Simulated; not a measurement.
## GaN (3C polytype, cell built by hand): band edges, effective masses and transport

Wanted: the gap, valleys, effective masses and constant-relaxation-time transport of GaN (3C polytype, cell built by hand).

Method: DFT r2SCAN, scalar-relativistic, plane waves, PAW; PAW set soft_1.

## (1) Set-up

It takes space group F-43m (No. 216, cubic). The conventional cell has a = 4.510 Å, b = 4.510 Å, c = 4.510 Å, α = 90.00°, β = 90.00°, γ = 90.00°. Nearest to Ga lie 4 N at 1.95 Å. Nearest to N lie 4 Ga at 1.95 Å. Farther neighbours and most contacts between anions are not listed.

## (2) A first look on a coarse mesh

A coarse mesh with broad smearing shows cheaply whether there is a gap and how far the cell is from rest. The later settings follow from it.

Input file input.yaml:

```yaml
crystal:
  lattice:
    - [0.0, 2.254964, 2.254964]
    - [2.254964, 0.0, 2.254964]
    - [2.254964, 2.254964, 0.0]
  atoms:
    - { symbol: Ga, position: [0.0, 0.0, 0.0] }
    - { symbol: "N", position: [0.75, 0.75, 0.75] }
kpoints:
  mp_grid: { grid: [8, 8, 8] }
hamiltonian:
  xc: r2scan
  pseudopotentials: { kind: paw, paw: { folder: soft_1 } }
scf:
  occupations: { method: gaussian, width: 0.1 }
output:
  forces: true
  stress: true
  eigenvalues: true
basis:
  ecutwfc: 600.0
```

Started as:

```console
$ dft run input.yaml --threads 4 --pin off --max-ram 9216MiB --backend cpu --events-out ev --progress --plain --runs-dir out
```

Numbers of over 12 decimals in the logs are rounded to 6 here.

What it wrote:

```text
Engine: dft, x86_64-unknown-linux-gnu
Pseudopotentials: kind: paw
Pseudopotential: Ga, paw, valence charge 13, recommended cutoff 500 eV (meta_gga), soft_1/Ga.paw
Pseudopotential: N, paw, valence charge 5, recommended cutoff 500 eV (meta_gga), soft_1/N.paw
Functional definition: r2SCAN
  parameter k0 = 0.174
  parameter k1 = 0.065
  parameter a1 = 4.9479
  exchange = r2scan_x(k0 = k0, k1 = k1, a1 = a1)
  correlation = r2scan_c
Crystal: 2 atoms, lattice volume = 22.932 Å³
Basis set: ecut = 600 eV, 749 PW (Γ), exchange–correlation on 108×108×108 points (64 copies of the dense FFT grid, shifted against one another)
Bands: 13, of which v1, the nominal top of the filled ones, is band 9 counted from 1 (8 counted from 0)
Symmetry: 24 space group operations
Space group: F-43m (ITA 216), of the structure as read, at distance tolerance 2.8e-5 Å
k-points: 29 of 512 (time reversal used)
Non-local potential: Ga, projectors of the file, l = 0: 2, l = 1: 2, l = 2: 3, l = 3: 1
Non-local potential: N, projectors of the file, l = 0: 2, l = 1: 2, l = 2: 1
PAW form: soft (Blöchl's): semilocal exchange-correlation on the pseudo side does not see the compensation charge
PAW frozen core: Ga, regenerated for the run's functional (the file was generated under x = pbe(κ = 0.804, μ = 0.219515), c = pbe(β = 0.066725))
PAW frozen core: N, regenerated for the run's functional (the file was generated under x = pbe(κ = 0.804, μ = 0.219515), c = pbe(β = 0.066725))
PAW one-centre angular grid: Ga, 590 points (default); XC on 160 Gauss nodes
PAW one-centre angular grid: N, 302 points (default); XC on 160 Gauss nodes
Initial density: superposition of atomic densities (chi_scale 0.1, normalization cell, long waves kept (reshape's long-wave potential 0.00 eV rms))
Initial wavefunctions: pseudopotential atomic-orbital guess
Functional: x = r2scan, c = r2scan; τ floored in thin density (d = 2e-4 eV/Å³)
SCF iter   1: F=—  HF=-4176.846751 eV  |F-HF|=—  |Δ(HF+E_count)|=         —  Δρ=1.15e-1  dr2=2.44e0  dr2_τ=2.78e-1  ethr=3.10e-3  ⟨swp⟩=4.0  Hψ=1860  notcnv=0
preconditioner: auto → none  [insulator: Δε(μ)=2.687 eV  Ē_g=20.181 eV  σ=0.100 eV  W_gap=1.00  n_scr=8 (ndim 8)  ℏωp=32.9 eV  f_vac=0.000  D(μ)=0.00/eV (n_scr^D=0)  ε∞_Penn≈3.7]
SCF iter   2: F=—  HF=-4176.409339 eV  |F-HF|=—  |Δ(HF+E_count)|=   4.37e-1  Δρ=5.47e-2  dr2=3.31e-1  dr2_τ=9.29e-2  ethr=3.10e-3  ⟨swp⟩=2.4  Hψ=998  notcnv=0
SCF iter   3: F=—  HF=-4176.380659 eV  |F-HF|=—  |Δ(HF+E_count)|=   2.87e-2  Δρ=2.08e-2  dr2=5.26e-2  dr2_τ=4.87e-3  ethr=1.84e-3  ⟨swp⟩=2.0  Hψ=582  notcnv=0
SCF iter   4: F=—  HF=-4176.382431 eV  |F-HF|=—  |Δ(HF+E_count)|=   1.77e-3  Δρ=1.34e-2  dr2=1.73e-2  dr2_τ=2.37e-4  ethr=2.92e-4  ⟨swp⟩=2.0  Hψ=799  notcnv=0
SCF iter   5: F=—  HF=-4176.377662 eV  |F-HF|=—  |Δ(HF+E_count)|=   4.77e-3  Δρ=2.81e-3  dr2=7.15e-4  dr2_τ=1.62e-5  ethr=9.61e-5  ⟨swp⟩=2.0  Hψ=695  notcnv=0
SCF iter   6: F=—  HF=-4176.377528 eV  |F-HF|=—  |Δ(HF+E_count)|=   1.34e-4  Δρ=4.09e-4  dr2=1.50e-5  dr2_τ=2.44e-7  ethr=3.97e-6  ⟨swp⟩=2.4  Hψ=639  notcnv=0
SCF iter   7: F=—  HF=-4176.377529 eV  |F-HF|=—  |Δ(HF+E_count)|=   9.88e-7  Δρ=3.63e-5  dr2=2.31e-7  dr2_τ=3.60e-9  ethr=8.33e-8  ⟨swp⟩=2.1  Hψ=610  notcnv=0
SCF iter   8: F=-4176.377529 eV  HF=-4176.377529 eV  |F-HF|=2.73e-12  |Δ(HF+E_count)|=   2.46e-8  Δρ=3.18e-6  dr2=1.67e-9  dr2_τ=1.79e-11  ethr=5.56e-10  ⟨swp⟩=5.0  Hψ=1818  notcnv=0
SCF 1 converged in 8 iterations: F = -4176.377529 eV  dr2 = 1.67e-9
  greatest PAW one-centre occupation: 0.994 electrons in one spin orbital (limit 2), on the Ga atom at site 0 (counted from 0), in its partial waves of l = 2
SCF converged after 8 iterations
Free energy (F): -4176.377529 eV
Harris-Foulkes:  -4176.377529 eV  (|F-HF|=2.73e-12)
Internal energy: -4176.377529 eV  (E = F + TS)
E sigma→0 (E₀):  -4176.377529 eV
Fermi energy:    10.391051 eV
--- Per-component energies (eV) ---
  E_band       = -17.095736
  E_kinetic    = 240.112113
  E_local      = -1418.754185  (includes V_loc(G=0)·N_el)
  E_nonlocal   = -52.914845
  E_hartree    = 899.558696
  E_xc         = -115.735104
  E_vxc        = -139.864847  (∫ρ·V_xc dr)
  E_paw        = -2141.556813  (= ΣΔE_a)
  E_vpaw       = -452.425153  (= ΣTr[D̂ρ^β])
  E_aug_tail   = 0.000003  (compensation charges beyond the density's cutoff)
  E_vtau       = 7.634549  (kinetic-family band-sum trace: ∫τ·v_τ [+ j·A + Jᵃ·Aᵃ] dr)
  E_ewald      = -1586.404764
  E_core_change = -0.682630  (= ΣΔE_core)
  E_smearing   = -0.000000  (= −TS)
  E_closure    = 0.000000  (closes the sum)
  Σ components = -4176.377529   (vs F -4176.377529, Δ=0.00e0)
--- Forces (eV/Å), atoms counted from 1 ---
  atom   1  Ga     0.00000000    -0.00000000     0.00000000
  atom   2  N      0.00000000    -0.00000000     0.00000000
  max |Σ_I F_I| component: 3.15e-16 eV/Å
--- Stress (GPa, compression-positive) ---
       -1.539610      -0.000000      -0.000000
        0.000000      -1.539610       0.000000
       -0.000000       0.000000      -1.539610
  P = ⅓ Tr σ = -1.5396 GPa (-15.396 kbar)
--- Band table (eV; the first three rows and the last of 29) ---
  k-point 0: bands = [... 5 lower, -4.2061, 9.3306, 9.3306, 9.3306, 11.4463, 20.3451, 20.3451, 20.3451]
  k-point 1: bands = [... 5 lower, -4.2076, 7.7979, 9.1649, 9.1649, 12.6058, 19.6330, 20.5911, 20.5911]
  k-point 2: bands = [... 5 lower, -4.1805, 5.4027, 8.7971, 8.7971, 13.8717, 18.8106, 20.7963, 20.7963]
  k-point 28: bands = [... 5 lower, -2.4028, 3.5863, 5.5457, 5.6474, 16.0561, 18.4552, 20.2705, 21.1859]
```

It took 2.8 s on 4 threads of Intel Xeon at 2.50GHz (Skylake/Cascade Lake), shared host; peak memory 0.4 GiB; 7.6 s of CPU time.

This step gave:

```yaml
free_energy: -4176.3775 eV
pressure: -1.540 GPa
energy_per_atom: -2088.1888 eV
volume_per_atom: 11.47 Å³/atom
vbm_k: 0, 0, 0
cbm_k: 0, 0, 0
gap_on_the_ground_state_mesh: 2.116 eV
direct_gap_on_the_ground_state_mesh: 2.116 eV
```

The cell starts stretched (-1.5 GPa), and the mesh shows a gap of 2.12 eV.

## (3) Relaxation

Gaps and masses hang on the geometry, which is therefore relaxed at this level first.

input.yaml, the sections that differ from step 2:

```yaml
kpoints:
  mp_grid: { grid: [10, 10, 10] }
scf:
  occupations: { method: gaussian, width: 0.02 }
output:
  forces: true
  stress: true
  eigenvalues: true
  write_density: true
  write_potential: true
  elf: true
  volumetric_format: npy
relax:
  adjacent_minimum: "off"
  f_tol: 0.005
  max_steps: 80
  cell: { stress_tol: 0.05 }
# crystal, hamiltonian, basis: as in step 2
```

What it wrote:

```text
[...]
Crystal: 2 atoms, lattice volume = 22.932 Å³
Basis set: ecut = 600 eV, 749 PW (Γ), exchange–correlation on 108×108×108 points (64 copies of the dense FFT grid, shifted against one another)
Bands: 13, of which v1, the nominal top of the filled ones, is band 9 counted from 1 (8 counted from 0)
Symmetry: 24 space group operations
[...]
k-points: 47 of 1000 (time reversal used)
[...]
SCF iter   1: F=—  HF=-4176.846900 eV  |F-HF|=—  |Δ(HF+E_count)|=         —  Δρ=1.15e-1  dr2=2.43e0  dr2_τ=2.78e-1  ethr=3.10e-3  ⟨swp⟩=4.8  Hψ=3113  notcnv=0
[...]
SCF iter   8: F=-4176.377878 eV  HF=-4176.377878 eV  |F-HF|=4.61e-10  |Δ(HF+E_count)|=   3.76e-8  Δρ=3.28e-6  dr2=1.65e-9  dr2_τ=1.75e-11  ethr=5.56e-10  ⟨swp⟩=8.6  Hψ=3992  notcnv=0
SCF 1 converged in 8 iterations: F = -4176.377878 eV  dr2 = 1.65e-9
[...]
relax step   1: F+E_penalty+E_count = -4176.37787806 eV  Δ(F+E_penalty+E_count) = +0.000e0 eV  max|allowed force component| = 1.446e-17 eV/Å  Δτ_max = 0.0000 Å  P = -1.533 GPa  Ω = 22.932 Å³  (8 SCF iters, dr2 threshold 1.00e-7 eV, accepted)
Crystal: 2 atoms, lattice volume = 22.821 Å³
[...]
iter 1 solved again at ethr=7.19e-7 eV; its pass at ethr=3.10e-3 eV (dr2=1.29e-4 eV) is discarded
[...]
SCF iter   5: F=-4176.378648 eV  HF=-4176.378648 eV  |F-HF|=1.04e-8  |Δ(HF+E_count)|=   1.13e-7  Δρ=1.13e-5  dr2=1.97e-8  dr2_τ=1.19e-9  ethr=1.11e-9  ⟨swp⟩=8.6  Hψ=4116  notcnv=0
SCF 2 converged in 5 iterations: F = -4176.378648 eV  dr2 = 1.97e-8
relax step   2: F+E_penalty+E_count = -4176.37864824 eV  Δ(F+E_penalty+E_count) = -7.702e-4 eV  max|allowed force component| = 4.048e-17 eV/Å  Δτ_max = 0.0000 Å  P = -0.599 GPa  Ω = 22.821 Å³  energy of the carried Pulay correction = +2.699e-5 eV  (5 SCF iters, dr2 threshold 2.00e-7 eV, accepted)
Crystal: 2 atoms, lattice volume = 22.750 Å³
[...]
SCF iter   4: F=-4176.378797 eV  HF=-4176.378797 eV  |F-HF|=1.27e-7  |Δ(HF+E_count)|=   2.33e-7  Δρ=2.28e-5  dr2=1.18e-7  dr2_τ=9.12e-9  ethr=1.11e-9  ⟨swp⟩=8.5  Hψ=4324  notcnv=0
SCF 3 converged in 4 iterations: F = -4176.378797 eV  dr2 = 1.18e-7
relax step   3: F+E_penalty+E_count = -4176.37879718 eV  Δ(F+E_penalty+E_count) = -1.489e-4 eV  max|allowed force component| = 1.677e-17 eV/Å  Δτ_max = 0.0000 Å  P = +0.009 GPa  Ω = 22.750 Å³  energy of the carried Pulay correction = +4.425e-5 eV  (4 SCF iters, dr2 threshold 2.00e-7 eV, accepted)
[...]
SCF iter   5: F=-4176.378749 eV  HF=-4176.378749 eV  |F-HF|=9.09e-13  |Δ(HF+E_count)|=  1.73e-11  Δρ=1.23e-7  dr2=1.53e-12  dr2_τ=2.53e-13  ethr=1.00e-12  ⟨swp⟩=5.0  Hψ=2436  notcnv=0
SCF 4 converged in 5 iterations: F = -4176.378749 eV  dr2 = 1.53e-12
relax step   4: F+E_penalty+E_count = -4176.37874891 eV  Δ(F+E_penalty+E_count) = +4.826e-5 eV  max|allowed force component| = 1.388e-17 eV/Å  Δτ_max = 0.0000 Å  P = +0.006 GPa  Ω = 22.750 Å³  stress off target by 6.19e-3 GPa  SCF on the basis re-selected at this cell (its energy is not comparable with the rows above)  (5 SCF iters)
basis re-selected at this cell: Δ(F+E_penalty+E_count) = +4.826e-5 eV, ΔP = -0.002 GPa vs the last step (what re-selecting the basis moved, of the pressure what is left beyond the Pulay correction that the steps carried, after the strain that the cell walked since its last selection, with what the two solves' SCF thresholds leave and, on support functions, any second-order correction that the steps lacked; it is no m [...]
SCF converged after 5 iterations
Free energy (F): -4176.378749 eV
[...]
Internal energy: -4176.378749 eV  (E = F + TS)
E sigma→0 (E₀):  -4176.378749 eV
Fermi energy:    10.536246 eV
[...]
--- Stress (GPa, compression-positive) ---
        0.006191      -0.000000      -0.000000
       -0.000000       0.006191       0.000000
       -0.000000       0.000000       0.006191
  P = ⅓ Tr σ = 0.0062 GPa (0.062 kbar)
--- Band table (eV; the first three rows and the last of 47) ---
  k-point 0: bands = [... 5 lower, -4.0831, 9.4513, 9.4513, 9.4513, 11.6210, 20.5193, 20.5193, 20.5193]
  k-point 1: bands = [... 5 lower, -4.0842, 8.3601, 9.3412, 9.3412, 12.4707, 20.0176, 20.6908, 20.6908]
  k-point 2: bands = [... 5 lower, -4.0829, 6.4877, 9.0697, 9.0697, 13.6124, 19.2307, 20.9546, 20.9546]
  k-point 46: bands = [... 5 lower, -2.2982, 3.6166, 5.7394, 5.8055, 15.7842, 18.4403, 20.9435, 21.4523]
--- Relaxed structure (3 steps of the walk, 3 accepted, 1 SCFs on fresh bases) ---
  F+E_penalty+E_count = -4176.37874891 eV   max|allowed force component| = 1.388e-17 eV/Å   (the final SCF, on the basis selected at the relaxed cell)
  cell:  # Å, volume = 22.7499 Å³
    - [0, 2.248968, 2.248968]
    - [2.248968, 0, 2.248968]
    - [2.248968, 2.248968, 0]
  atoms:
    - { symbol: Ga, position: [0, 0, 0] }
    - { symbol: N, position: [0.750000, 0.750000, 0.750000] }
```

Elapsed: 15 s, on 4 threads; peak memory 0.46 GiB; 51 s of CPU time.

The steps of the relaxation:

| step | energy less that of the first step (eV) | largest force component (eV/Å) | pressure (GPa) | volume (Å³) |
| --- | --- | --- | --- | --- |
| 1 | 0.0000 | 0.0000 | -1.53 | 22.93 |
| 2 | -0.0008 | 0.0000 | -0.60 | 22.82 |
| 3 | -0.0009 | 0.0000 | 0.01 | 22.75 |
| 4* | -0.0009 | 0.0000 | 0.01 | 22.75 |

Relaxation steps marked * repeat the geometry before them on a plane-wave basis chosen anew for their cell, so energy and pressure can jump there.

Forces are held to the 24 operations that the run works with; a distortion that breaks them can't arise in this run.

| conventional cell, symmetrised | before | after | change |
| --- | --- | --- | --- |
| a (Å) | 4.510 | 4.498 | -0.3 % |
| b (Å) | 4.510 | 4.498 | -0.3 % |
| c (Å) | 4.510 | 4.498 | -0.3 % |
| volume (Å³/atom) | 11.47 | 11.37 | -0.8 % |

The relaxed structure:

```xyz
2
Lattice="0.0000 2.2490 2.2490 2.2490 0.0000 2.2490 2.2490 2.2490 0.0000" Properties=species:S:1:pos:R:3 pbc="T T T"
Ga    0.0000    0.0000    0.0000
N     3.3735    3.3735    3.3735
```

Numbers from this step:

```yaml
free_energy: -4176.3787 eV
pressure: 0.006191 GPa
energy_per_atom: -2088.1894 eV
volume_per_atom: 11.37 Å³/atom
gap_on_the_ground_state_mesh: 2.170 eV
direct_gap_on_the_ground_state_mesh: 2.170 eV
```

Electrostatic potential energy in the ac plane of a cell with a along [110], b along [-110] and c along [001] of the cube at fractional y = 0.000, with atoms of Ga and N within 0.2 Å of it. With pseudopotentials it is smooth inside the atoms' cores, unlike the true potential.

Ten even steps from '0' (-33 eV) to '9' (47 eV), each cell a mean:
```
974555459974555459
544555445544555445
445555554445555554
555555555555555555
555555555555555555
555555555555555555
555555555555555555
555312455555312455
554100355554100355
444100344444100344
754433446754433446
984455459984455459
```
Columns run along a (6.4 Å; values clipped at the 3rd and 97th percentile), rows up along c (4.5 Å), edges of the conventional cell, whose origin can differ from the input's. Atoms in or near the plane, at fractional coordinates: Ga at (0.50, 0.00), Ga at (0.00, 0.00), N at (0.75, 0.25), N at (0.25, 0.25).

ELF in the ac plane of a cell with a along [110], b along [-110] and c along [001] of the cube at fractional y = 0.000, with atoms of Ga and N within 0.2 Å of it. It is the smooth field of the valence electrons, not physical close to the nuclei.

Values, 7 rows by 16 columns, each cell a mean:
```
0.07 0.15 0.18 0.17 0.17 0.17 0.18 0.09 0.07 0.15 0.18 0.17 0.17 0.17 0.18 0.09
0.16 0.14 0.10 0.05 0.04 0.07 0.13 0.16 0.16 0.14 0.10 0.05 0.04 0.07 0.13 0.16
0.05 0.05 0.05 0.08 0.10 0.06 0.05 0.05 0.05 0.05 0.05 0.08 0.10 0.06 0.05 0.05
0.02 0.09 0.31 0.52 0.56 0.41 0.17 0.04 0.02 0.09 0.31 0.52 0.56 0.41 0.17 0.04
0.10 0.38 0.70 0.66 0.59 0.73 0.54 0.18 0.10 0.38 0.70 0.66 0.59 0.73 0.54 0.18
0.18 0.39 0.75 0.59 0.45 0.77 0.56 0.22 0.18 0.39 0.75 0.59 0.45 0.77 0.56 0.22
0.06 0.13 0.37 0.64 0.68 0.51 0.21 0.05 0.06 0.13 0.37 0.64 0.68 0.51 0.21 0.05
```
Columns run along a (6.4 Å), rows up along c (4.5 Å), edges of the conventional cell, whose origin can differ from the input's. Atoms in or near the plane, at fractional coordinates: Ga at (0.50, 0.00), Ga at (0.00, 0.00), N at (0.75, 0.25), N at (0.25, 0.25).

Valence density in the ac plane of a cell with a along [110], b along [-110] and c along [001] of the cube at fractional y = 0.000, with atoms of Ga and N within 0.2 Å of it. It is the smooth field of the valence electrons, not physical close to the nuclei.

Values in e/Å³, 7 rows by 16 columns, each cell a mean:
```
12  2  0  0  0  0  1  7 12  2  0  0  0  0  1  7
 0  0  0  0  0  0  0  0  0  0  0  0  0  0  0  0
 0  0  0  0  0  0  0  0  0  0  0  0  0  0  0  0
 0  0  0  0  0  0  0  0  0  0  0  0  0  0  0  0
 0  0  1  2  2  1  0  0  0  0  1  2  2  1  0  0
 1  1  1  3  3  2  1  1  1  1  1  3  3  2  1  1
22  4  1  1  1  1  1 13 22  4  1  1  1  1  1 13
```
Columns run along a (6.4 Å), rows up along c (4.5 Å), edges of the conventional cell, whose origin can differ from the input's. Atoms in or near the plane, at fractional coordinates: Ga at (0.50, 0.00), Ga at (0.00, 0.00), N at (0.75, 0.25), N at (0.25, 0.25).

## (4) Tighter thresholds

The runs that follow take small differences, which need a base closer to rest than an ordinary relaxation gives.

input.yaml, the sections that differ from step 3:

```yaml
crystal:
  lattice:
    - [0.0, 2.2489683284, 2.2489683284]
    - [2.2489683284, 0.0, 2.2489683284]
    - [2.2489683284, 2.2489683284, 0.0]
  atoms:
    - { symbol: Ga, position: [0.0, 0.0, 0.0] }
    - { symbol: "N", position: [0.75, 0.75, 0.75] }
scf:
  occupations: { method: fixed }
output:
  forces: true
  stress: true
  eigenvalues: true
relax:
  adjacent_minimum: "off"
  f_tol: 0.001
  max_steps: 60
  cell: { stress_tol: 0.01 }
# kpoints, hamiltonian, basis: as in step 3
```

What it wrote:

```text
[...]
Crystal: 2 atoms, lattice volume = 22.750 Å³
Basis set: ecut = 600 eV, 749 PW (Γ), exchange–correlation on 108×108×108 points (64 copies of the dense FFT grid, shifted against one another)
Bands: 13, of which v1, the nominal top of the filled ones, is band 9 counted from 1 (8 counted from 0)
Symmetry: 24 space group operations
[...]
k-point 46: bands = [... 5 lower, -2.2982, 3.6166, 5.7394, 5.8055, 15.7842, 18.4403, 20.9435, 21.4523]
--- Relaxed structure (1 steps of the walk, 1 accepted, 1 SCFs on fresh bases) ---
[...]
cell:  # Å, volume = 22.7499 Å³
    - [0.0, 2.2489683284, 2.2489683284]
    - [2.2489683284, 0.0, 2.2489683284]
    - [2.2489683284, 2.2489683284, 0.0]
  atoms:
    - { symbol: Ga, position: [0.0, 0.0, 0.0] }
    - { symbol: N, position: [0.75, 0.75, 0.75] }
[key lines of the parts left out:]
SCF converged after 4 iterations
Free energy (F): -4176.378749 eV
Fermi energy:    9.451338 eV
P = ⅓ Tr σ = 0.0062 GPa (0.062 kbar)
```

Wall time 6.2 s (4 threads); peak memory 0.44 GiB.

Little changed from the start: no atom moved by 0.005 Å and no cell edge by 0.1 %.

(Continued in part 2 of 2.)

[Launcher and loader lines and one remark on files are left out of these logs.]

[Logs are printed without paths, hosts, clocks, repeated set-up lines and the standing remarks that a program may print on its own settings, such as how far it seeks lower states.]

[Hosts, paths, dates, database ids (printed as entryN), source tags and the programs' standing remarks are cut or masked in the printed files.]
